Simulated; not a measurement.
# Phonon-limited resistivity of LaB6 (Pm-3m), part 2 of 4

Wanted: the electron–phonon coupling λ, α²F(ω) and the phonon-limited resistivity of LaB6 (Pm-3m), on meshes from cheap to dear.

DFT PBE, scalar-relativistic, plane waves, PAW; PAW set soft_1.

So far. Step 2 (Relaxing cell and atoms): The largest force is now 6.4e-5 eV/Å and the largest stress component 2.0e-4 GPa. Step 3 (Relaxing tightly for phonons): The largest force is now 8.2e-5 eV/Å and the largest stress component 0.0015 GPa, small enough for phonons. The relaxed cell has a = 4.155 Å (conventional setting).

## Step 4: Phonons by linear response: q 2×2×2, k 4×4×4

Before any scattering is computed, the phonons show whether the structure is a minimum.

input.yaml reads:

```yaml
crystal:
  lattice:
    - [4.1545973604, 0.0, 0.0]
    - [0.0, 4.1545973604, 0.0]
    - [0.0, 0.0, 4.1545973604]
  atoms:
    - { symbol: La, position: [0.0, 0.0, 0.0] }
    - { symbol: B, position: [0.1997760146, 0.5, 0.5] }
    - { symbol: B, position: [0.5, 0.1997760146, 0.5] }
    - { symbol: B, position: [0.8002239854, 0.5, 0.5] }
    - { symbol: B, position: [0.5, 0.8002239854, 0.5] }
    - { symbol: B, position: [0.5, 0.5, 0.1997760146] }
    - { symbol: B, position: [0.5, 0.5, 0.8002239854] }
kpoints:
  mp_grid: { grid: [4, 4, 4] }
hamiltonian:
  xc: pbe
  pseudopotentials: { kind: paw, paw: { folder: soft_1 } }
scf:
  occupations: { method: methfessel_paxton, width: 0.2 }
output:
  eigenvalues: true
phonons:
  method: dfpt
  qmesh: [2, 2, 2]
  temperatures: { t_max: 1000, t_step: 50 }
  qpath:
    path:
      - [[0.0, 0.0, 0.0], [0.0, 0.5, 0.0], [0.5, 0.5, 0.0], [0.0, 0.0, 0.0], [0.5, 0.5, 0.5], [0.0, 0.5, 0.0]]
      - [[0.5, 0.5, 0.5], [0.5, 0.5, 0.0]]
    npoints: 10
```

Run with:

```sh
$ dft run input.yaml --threads 8 --pin off --max-ram 20480MiB --backend cpu --events-out ev --progress --plain --runs-dir out
```

Numbers of over 12 decimals in the logs are rounded to 6 here.

Log:

```text
[...]
Crystal: 7 atoms, lattice volume = 71.711 Å³
Basis set: ecut = 420 eV, 1365 PW (Γ), exchange–correlation on 60×60×60 points (8 copies of the dense FFT grid, shifted against one another)
Bands: 22, of which v1, the nominal top of the filled ones, is band 15 counted from 1 (14 counted from 0)
Symmetry: 48 space group operations
k-points: 10 of 64
[...]
SCF iter   1: F=—  HF=-7192.043799 eV  |F-HF|=—  |Δ(HF+E_count)|=         —  Δρ=7.14e-2  dr2=7.43e0  ethr=3.10e-3  ⟨swp⟩=5.3  Hψ=1042  notcnv=0
[...]
SCF iter  10: F=-7189.666653 eV  HF=-7189.666653 eV  |F-HF|=2.73e-12  |Δ(HF+E_count)|=  3.87e-10  S|Δr|=    0.00e0  Δρ=1.19e-7  dr2=5.26e-12  ethr=1.00e-12  ⟨swp⟩=12.1  Hψ=1589  notcnv=0
SCF 1 converged in 10 iterations: F = -7189.666653 eV  dr2 = 5.26e-12
[...]
phonons: the bands overlap, so this run is a metal and interpolates without the dipole-dipole term. If the crystal is really an insulator or semiconductor, its LO-TO splitting is missing
NSCF: frozen V_eff on 10 k-points
WARN: eigensolver did not converge in 2 slots of this pass, the one above among them; of largest residual over every band (k=9): 1 band(s) unlocked (lowest unlocked band 21, counted from 0; max residual 1.69e-5 eV among the unlocked bands, 1.69e-5 eV over every band); of lowest unlocked band (k=8): band 21
[...]
DFPT response loops at q = (0, 0, 0) (fractional): preconditioner auto → Kerker (q_TF=auto, 2.346 Å⁻¹) (partly filled bands, converged f_vac=0.000); β = 1.00, the filter's whole step (`scf.mixing.beta` (0.50) is not read by the response loops under this deck's `scf.mixing.preconditioner`; to damp them name `kerker` or `kerker_dos`, under which they read `scf.mixing.beta`, and type it under 1.00, their step now; both keys bind the ground state too); Broyden in place of MSR1
[...]
SCF converged after 10 iterations
Stability not checked: this state was not tested for a lower state beside it, because cold or Methfessel-Paxton smearing, or corrected tetrahedra, fill the levels in a way that the test cannot read (fill_not_monotonic; see scf.lower_state_search)
Free energy (F): -7189.666653 eV
[...]
Internal energy: -7189.655594 eV  (E = F + TS)
E sigma→0 (E₀):  -7189.663888 eV
Entropy (-TS):   -0.011059 eV (-1.580 meV/atom)
Fermi energy:    12.099413 eV
[...]
--- Band table (eV; the first three rows and the last of 10) ---
  k-point 0: bands = [... 11 lower, 10.2269, 10.2269, 10.2269, 12.2950, 12.2950, 12.2950, 13.6022, 13.6022, ... 3 higher]
  k-point 1: bands = [... 11 lower, 9.1847, 9.1847, 10.4032, 10.6348, 13.3572, 13.3572, 13.6448, 13.9873, ... 3 higher]
  k-point 2: bands = [... 11 lower, 8.6352, 8.8979, 9.6229, 10.6062, 13.5346, 13.6622, 13.6622, 13.9800, ... 3 higher]
  k-point 9: bands = [... 11 lower, 9.6910, 9.6910, 9.6910, 13.5387, 13.8196, 13.8196, 13.8196, 13.8360, ... 3 higher]
--- Phonons (Γ-DFPT): 3 representative perturbations + reference (Σ response iterations 9) ---
  ASR residual: 1.180e-4 → 0.000e0 eV/Å²; symmetrization residual: 3.377e-7 eV/Å²
  ASR residual per site (eV/Å²): 1.18e-4 5.61e-6 5.61e-6 5.61e-6 5.61e-6 5.61e-6 5.61e-6
  Γ frequencies (cm⁻¹): 0.00 0.00 0.00 179.36 179.36 179.36 498.64 498.64 498.64 570.25 570.25 570.25 645.05 645.05 645.05 840.83 840.83 840.83 1084.47 1084.47 1235.82
--- Phonons (arbitrary-q DFPT): 4 irreducible q on the 2×2×2 mesh ---
  q = [0.0000, 0.0000, 0.0000] (star 1, of the zone-centre solve; hermiticity 1.93e-8, symmetrization 4.17e-13): -0.00 -0.00 0.00 179.36 179.36 179.36 498.64 498.64 498.64 570.25 570.25 570.25 645.05 645.05 645.05 840.83 840.83 840.83 1084.47 1084.47 1235.82
  q = [0.0000, 0.0000, -0.5000] (star 3, 7 solved perturbations in 171 linear systems a pass and spin channel, the states on 30 of 64 k-point pairs; hermiticity 1.28e-8, symmetrization 2.57e-13): -24.29 89.94 89.94 249.08 249.08 418.59 418.59 447.10 489.29 533.78 533.78 566.57 668.46 668.46 684.69 795.73 888.16 888.16 1045.58 1100.95 1183.45
[...]
sum rule: each row above includes the acoustic sum rule's correction from the zone centre's row sums; it moved no ω² by more than (0.48 cm⁻¹)²
  mesh force constants: q→R imaginary residual 1.30e-18; ASR residual 1.180e-4 → 0.000e0 eV/Å²; symmetrization residual 1.338e-14 eV/Å²
  interpolated dispersion: 62 rows × 21 modes
  density of states and harmonic sums: on the 16×16×16 q-mesh, interpolated from the force constants of a 2×2×2 supercell (no non-analytic term)
  largest difference from the sums on the solved wave vectors: F 1.50e-1 eV, S 2.14e-4 and C_V 6.41e-5 eV/K
  zero-point energy: 0.756876 eV/cell   skipped modes (ω ≤ 0): 6, of them read as no rigid motion or as one in doubt: 3 (5.127e-3 modes/cell left out, lowest -24.29 cm⁻¹)   left out of the sums: 2.79e-4 of the cell's modes: C_V's classical limit lies that fraction below 3 k_B per atom; for a crystal, a wire or a layer, F and S can be off by more, and a phonons.interpolated_qmesh denser along its periods is the remedy for the sampling
```

Elapsed: 35 s, on 8 threads of Arm Neoverse N1, shared host; peak memory 1.2 GiB.

Reading the cycles: dr2 is the Hartree energy of the density residual (eV), the measure of convergence; HF is the Harris–Foulkes estimate of the energy, which meets the free energy F at convergence.

This step gave:

```yaml
share_of_imaginary_modes_in_the_plain_interpolation_between_solved_wavevectors: 1.00e-4
highest_frequency_solved_or_plainly_interpolated: 1236 cm⁻¹
```

Solved on the 2×2×2 mesh alone; all other wavevectors are interpolated. The phonon branches at the labelled points (cm⁻¹):

```
    point  branch 1  branch 2  branch 3  branch 4  branch 18  branch 19  branch 20  branch 21
        Γ         0         0         0       179        841       1084       1084       1236
  halfway        61        74        74       203        867       1065       1089       1213
        X       -24        90        90       249        888       1046       1101       1184
  halfway        70        91        97       274        907       1075       1112       1171
        M        92       105       105       272        924       1122       1122       1138
  halfway        74        84        86       231        889       1074       1093       1196
        Γ         0         0         0       179        841       1084       1084       1236
  halfway        87        87        90       310        908       1094       1094       1184
        R       101       101       101       265        946       1139       1139       1139
  halfway        87        96        98       322        926       1096       1121       1162
        X       -24        90        90       249        888       1046       1101       1184
jump to R       101       101       101       265        946       1139       1139       1139
  halfway        97       103       103       269        939       1131       1131       1138
        M        92       105       105       272        924       1122       1122       1138
```

Lowest modes at the softest wavevector of the mesh. Modes at q = (0.000, 0.000, 0.500), with each element's share of the kinetic energy (negative means imaginary):

| mode | frequency (cm⁻¹) | La % | B % |
| --- | --- | --- | --- |
| 1 | -24.3 | 100 | 0 |
| 2 | 89.9 | 100 | 0 |
| 3 | 89.9 | 100 | 0 |
| 4 | 249.1 | 0 | 100 |
| 5 | 249.1 | 0 | 100 |
| 6 | 418.6 | 0 | 100 |

Displacements in mode 1 (-24.3 cm⁻¹), the largest set to 1, in the home cell:
```
La1  0.00  0.00  1.00
B2  -0.04  0.00  0.00
B3   0.00 -0.04  0.00
B4   0.04  0.00  0.00
B5   0.00  0.04  0.00
B6   0.00  0.00 -0.02
B7   0.00  0.00  0.02
```

Displacements in mode 6 (418.6 cm⁻¹), the largest set to 1, in the home cell:
```
La1  0.00 -0.01  0.00
B2   0.00  0.00  0.01
B3   0.00  0.00 -0.61
B4   0.00  0.00 -0.01
B5   0.00  0.00  0.61
B6  -0.01  1.00  0.00
B7   0.01 -1.00  0.00
```

Among the solved wavevectors the lowest mode, translations apart, is -24.3 cm⁻¹, imaginary.

## Step 5: Phonons: q 2×2×2, k 6×6×6

An imaginary mode on so few k-points may come from the sampling, so the phonons are repeated with another k mesh.

Edit input.yaml of step 4 so:

```diff
@@ -14,3 +14,3 @@
 kpoints:
-  mp_grid: { grid: [4, 4, 4] }
+  mp_grid: { grid: [6, 6, 6] }
 hamiltonian:
```

Log:

```text
[...]
Crystal: 7 atoms, lattice volume = 71.711 Å³
Basis set: ecut = 420 eV, 1365 PW (Γ), exchange–correlation on 60×60×60 points (8 copies of the dense FFT grid, shifted against one another)
Bands: 22, of which v1, the nominal top of the filled ones, is band 15 counted from 1 (14 counted from 0)
Symmetry: 48 space group operations
k-points: 20 of 216
[...]
SCF iter   1: F=—  HF=-7192.098523 eV  |F-HF|=—  |Δ(HF+E_count)|=         —  Δρ=7.13e-2  dr2=7.42e0  ethr=3.10e-3  ⟨swp⟩=5.2  Hψ=2084  notcnv=0
[...]
SCF iter  11: F=-7189.718900 eV  HF=-7189.718900 eV  |F-HF|=9.09e-13  |Δ(HF+E_count)|=  2.73e-12  S|Δr|=    0.00e0  Δρ=1.94e-8  dr2=3.50e-13  ethr=1.00e-12  ⟨swp⟩=12.2  Hψ=2663  notcnv=0
SCF 1 converged in 11 iterations: F = -7189.718900 eV  dr2 = 3.50e-13
[...]
SCF converged after 11 iterations
[...]
Free energy (F): -7189.718900 eV
[...]
Internal energy: -7189.716481 eV  (E = F + TS)
E sigma→0 (E₀):  -7189.718295 eV
Entropy (-TS):   -0.002419 eV (-0.346 meV/atom)
Fermi energy:    12.111401 eV
[...]
--- Band table (eV; the first three rows and the last of 20) ---
  k-point 0: bands = [... 11 lower, 10.2293, 10.2293, 10.2293, 12.2854, 12.2854, 12.2854, 13.5977, 13.5977, ... 3 higher]
  k-point 1: bands = [... 11 lower, 9.5916, 9.5916, 10.3145, 11.2764, 12.9753, 12.9753, 13.6273, 13.9005, ... 3 higher]
  k-point 2: bands = [... 11 lower, 8.8816, 8.8816, 10.1019, 10.5025, 13.5416, 13.5416, 13.5845, 14.0472, ... 3 higher]
  k-point 19: bands = [... 11 lower, 9.6942, 9.6942, 9.6942, 13.5109, 13.7870, 13.7870, 13.7870, 13.8024, ... 3 higher]
[...]
ASR residual: 7.563e-6 → 0.000e0 eV/Å²; symmetrization residual: 4.237e-7 eV/Å²
  ASR residual per site (eV/Å²): 7.56e-6 5.29e-6 5.29e-6 5.29e-6 5.29e-6 5.29e-6 5.29e-6
[...]
--- Phonons (arbitrary-q DFPT): 4 irreducible q on the 2×2×2 mesh ---
[...]
interpolated dispersion: 62 rows × 21 modes
[...]
zero-point energy: 0.769123 eV/cell   skipped modes (ω ≤ 0): 3   left out of the sums: 3.49e-5 of the cell's modes: C_V's classical limit lies that fraction below 3 k_B per atom; for a crystal, a wire or a layer, F and S can be off by more, and a phonons.interpolated_qmesh denser along its periods is the remedy for the sampling
```

The job ended after 68 s (8 threads; peak memory 0.72 GiB; 8 min of CPU time).

Numbers from this step:

```yaml
zero_point_energy: 0.7691 eV/cell
share_of_imaginary_modes_in_the_plain_interpolation_between_solved_wavevectors: 0
highest_frequency_solved_or_plainly_interpolated: 1250 cm⁻¹
debye_temperature_second_moment: 1249 K
```

Solved on the 2×2×2 mesh alone; all other wavevectors are interpolated. Phonon branches along the path, in cm⁻¹:

```
    point  branch 1  branch 2  branch 3  branch 4  branch 18  branch 19  branch 20  branch 21
        Γ         0         0         0       180        843       1098       1098       1250
  halfway        76        76        94       205        868       1097       1107       1231
        X        94        94        96       249        889       1096       1123       1206
  halfway        94       101       102       274        907       1106       1126       1187
        M        94       109       109       274        924       1130       1130       1153
  halfway        88        92       100       232        889       1102       1112       1213
        Γ         0         0         0       180        843       1098       1098       1250
  halfway        97        97       100       314        908       1114       1114       1196
        R       103       103       103       273        947       1142       1142       1142
  halfway        99       100       104       328        925       1116       1131       1173
        X        94        94        96       249        889       1096       1123       1206
jump to R       103       103       103       273        947       1142       1142       1142
  halfway        99       106       106       273        939       1136       1136       1148
        M        94       109       109       274        924       1130       1130       1153
```

Among the solved wavevectors the lowest mode, translations apart, is 94 cm⁻¹, so these are real on this k mesh.

(Part 2 of 4 ends here.)

[Logs are printed without paths, hosts, clocks, repeated set-up lines and the standing remarks that a program may print on its own settings, such as how far it seeks lower states.]

[Hosts, paths, dates, database ids (printed as entryN), source tags and the programs' standing remarks are cut or masked in the printed files.]
